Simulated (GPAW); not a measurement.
# Zr2NOS MXene monolayer in an electric field, part 2 of 2

Aim: the dipole that a field along the normal induces in Zr2NOS MXene monolayer.

GPAW 26.7.0; GPAW, PAW setups; layer in a repeated cell with vacuum, relaxation of atoms and in-plane cell (the session's first sound run).

So far. Step 5 (In a field): The dipole is now 0.0251 e Å, against 0.060 in the run without a field. Step 8 (Field on): The dipole is now 0.0945 e Å, against 0.060 in the run without a field.

### 9. In a field

File run.py:

```python
import json
import numpy as np
from ase import Atoms
from gpaw import GPAW, PW
from gpaw.external import ConstantElectricField

slab = Atoms(
    ['S', 'Zr', 'N', 'Zr', 'O'],
    positions=[
        [-0.00000, 1.90784, 7.00000],
        [1.65224, 0.95392, 8.61829],
        [-0.00000, 0.00000, 9.99100],
        [-0.00000, 1.90784, 11.29277],
        [1.65224, 0.95392, 12.23348]],
    cell=[[3.30448, -0.0, 0.0], [-1.65224, 2.86177, 0.0], [0.0, 0.0, 19.2335]],
    pbc=[True, True, False])

slab.calc = GPAW(mode=PW(500), xc='PBE', kpts={'size': (12, 12, 1), 'gamma': True},
                 occupations={'name': 'fermi-dirac', 'width': 0.05}, nbands='160%',
                 convergence={'density': 1e-05}, maxiter=200,
                 poissonsolver={'dipolelayer': 'xy'},
                 external=ConstantElectricField(0.2, [0, 0, 1]),
                 symmetry={'tolerance': 1e-3}, txt='slab.txt')
result = {}
energy = slab.get_potential_energy()
fermi = slab.calc.get_fermi_level()
v = slab.calc.get_electrostatic_potential().mean((0, 1)) - fermi
n = slab.calc.get_pseudo_density().mean((0, 1))
L = slab.cell[2, 2]
z = np.arange(len(v)) * L / len(v)
low, high = slab.positions[:, 2].min(), slab.positions[:, 2].max()
below, above = np.interp([low - 4.8, high + 4.8], z, v)
slopes = [np.interp(x, z, np.gradient(v, z)) for x in (low - 4.8, high + 4.8)]
eps = np.array([[slab.calc.get_eigenvalues(k, s) for k in range(len(slab.calc.get_ibz_k_points()))]
                for s in range(slab.calc.get_number_of_spins())]) - fermi
top, bottom = eps[eps < 0].max(), eps[eps > 0].min()
dipole = slab.get_dipole_moment()[2]
print(f'energy {energy:.4f} eV, Fermi level {fermi:.4f} eV, dipole {dipole:.5f} e A')
print(f'potential 4.8 A off the faces, from the Fermi level: lower {below:.4f} eV, upper {above:.4f} eV')
print(f'slope of the potential there: lower {slopes[0]:.5f}, upper {slopes[1]:.5f} eV/A')
print(f'nearest levels on the mesh: {top:.4f} and {bottom:.4f} eV')
print('magnetic moment', round(slab.get_magnetic_moment(), 3))
result.update(energy=energy, fermi=fermi, dipole=dipole, below=below, above=above, slopes=slopes, edges=[top, bottom],
              z=z.tolist(), v=v.tolist(), n=n.tolist(), positions=slab.positions.tolist(),
              forces=slab.get_forces(apply_constraint=False).tolist(), moments=slab.get_magnetic_moments().tolist())
json.dump(result, open('result.json', 'w'))
```

Started as:

```
$ OMP_NUM_THREADS=1 OPENBLAS_NUM_THREADS=1 python run.py
```

The job ended after 2.1 min (1 thread of AMD EPYC 9B14 (Zen 4), shared host; peak memory 0.55 GiB).

The electrostatic potential energy of an electron (without an applied field's), less the Fermi level, planar mean by z:

| z (Å) | electrostatic potential energy of an electron (without an applied field's), less the Fermi level, planar mean (eV) |
| --- | --- |
| 0.0 | 5.14 |
| 0.5 | 6.38 |
| 1.0 | 6.38 |
| 1.5 | 6.38 |
| 2.0 | 6.38 |
| 2.5 | 6.38 |
| 3.0 | 6.38 |
| 3.5 | 6.38 |
| 4.0 | 6.38 |
| 4.5 | 6.36 |
| 5.0 | 6.30 |
| 5.5 | 5.98 |
| 6.0 | 4.39 |
| 6.5 | -2.75 |
| 7.0 | -16.2 |
| 7.5 | -6.26 |
| 8.0 | -8.34 |
| 8.5 | -20.7 |
| 9.0 | -14.8 |
| 9.5 | -5.90 |
| 10.0 | -12.0 |
| 10.5 | -7.58 |
| 11.0 | -18.3 |
| 11.5 | -20.7 |
| 12.0 | -13.5 |
| 12.5 | -5.78 |
| 13.0 | 2.25 |
| 13.5 | 3.62 |
| 14.0 | 3.85 |
| 14.5 | 3.90 |
| 15.0 | 3.90 |
| 15.5 | 3.91 |
| 16.0 | 3.91 |
| 16.5 | 3.91 |
| 17.0 | 3.91 |
| 17.5 | 3.91 |
| 18.0 | 3.91 |
| 18.5 | 3.91 |
| 19.0 | 4.35 |

The dipole is now 0.129 e Å, against 0.060 in the run without a field.

### 10. Field on

Changes to run.py since step 9:

```diff
@@ -21,3 +21,3 @@
                  poissonsolver={'dipolelayer': 'xy'},
-                 external=ConstantElectricField(0.2, [0, 0, 1]),
+                 external=ConstantElectricField(0.3, [0, 0, 1]),
                  symmetry={'tolerance': 1e-3}, txt='slab.txt')
```

The job ended after 2.2 min (1 thread; peak memory 0.55 GiB).

The electrostatic potential energy of an electron (without an applied field's), less the Fermi level, planar mean oscillates, so the rows of the table below give means over windows of 1 Å about each position, cut where the curve ends. Its maxima inside the range that stand out by 2 % of the span (Å: eV): 1.5: 6.74, 7.7: -4.68, 9.5: -5.81, 10.4: -7.39. Its minima: 7.0: -16.1, 8.7: -21.5, 10.0: -12.1, 11.3: -22.9.

The electrostatic potential energy of an electron (without an applied field's), less the Fermi level, planar mean by z; means over each step:

| z (Å) | electrostatic potential energy of an electron (without an applied field's), less the Fermi level, planar mean (eV) |
| --- | --- |
| 0 | 6.14 |
| 1 | 6.74 |
| 2 | 6.74 |
| 3 | 6.74 |
| 4 | 6.73 |
| 5 | 6.61 |
| 6 | 3.81 |
| 7 | -10.8 |
| 8 | -10.2 |
| 9 | -14.3 |
| 10 | -8.88 |
| 11 | -16.9 |
| 12 | -14.1 |
| 13 | 0.911 |
| 14 | 3.52 |
| 15 | 3.59 |
| 16 | 3.60 |
| 17 | 3.60 |
| 18 | 3.60 |
| 19 | 3.86 |

The dipole is now 0.164 e Å, against 0.060 in the run without a field.

### 11. The series

The members are put on one axis.

This step: induced dipole against applied field (GPAW 26.7.0).

Table of dipole along the normal by field:

| field (V/Å) | dipole along the normal (e·Å) |
| --- | --- |
| -0.200 | -0.00968 |
| -0.100 | 0.0251 |
| -0.050 | 0.0424 |
| 0.000 | 0.0599 |
| 0.050 | 0.0771 |
| 0.100 | 0.0945 |
| 0.200 | 0.129 |
| 0.300 | 0.164 |

### 12. Summary of results

```yaml
work_function_upper_and_lower_face: 4.527 and 5.672 eV
dipole_along_the_normal: 0.0599 e Å
induced_dipole_per_field: 0.347 e Å per V/Å
out_of_plane_polarisability_per_area_alpha_eps_0_a: 6.64 Å
```

**Reading.** The field induces 0.347 e Å per V/Å, a polarisable thickness α/(ε0 A) of 6.64 Å beside 5.23 Å between the outermost nuclei. A perfect conductor would give the distance between its two image planes; a dielectric of thickness t gives t(1 - 1/ε). The two faces differ by 1.1 eV, the step that the slab's dipole makes (e p/(ε0 A) gives 1.1 eV), so the dipole layer is needed. The induced dipole is linear in the field over this range. The relaxation of atoms and cell ran in a fully periodic cell without the dipole layer, so the atoms of this polar layer felt a small spurious field. The cell holds an odd number of electrons, so without spin polarisation it must come out metallic and without a moment, whatever its true state. The layer's cell and atoms come from the relaxation; spin-orbit coupling and temperature are left out.

[Logs are printed without paths, hosts, clocks, repeated set-up lines and the standing remarks that a program may print on its own settings, such as how far it seeks lower states.]

[Hosts, paths, dates, database ids (printed as entryN), source tags and the programs' standing remarks are cut or masked in the printed files.]
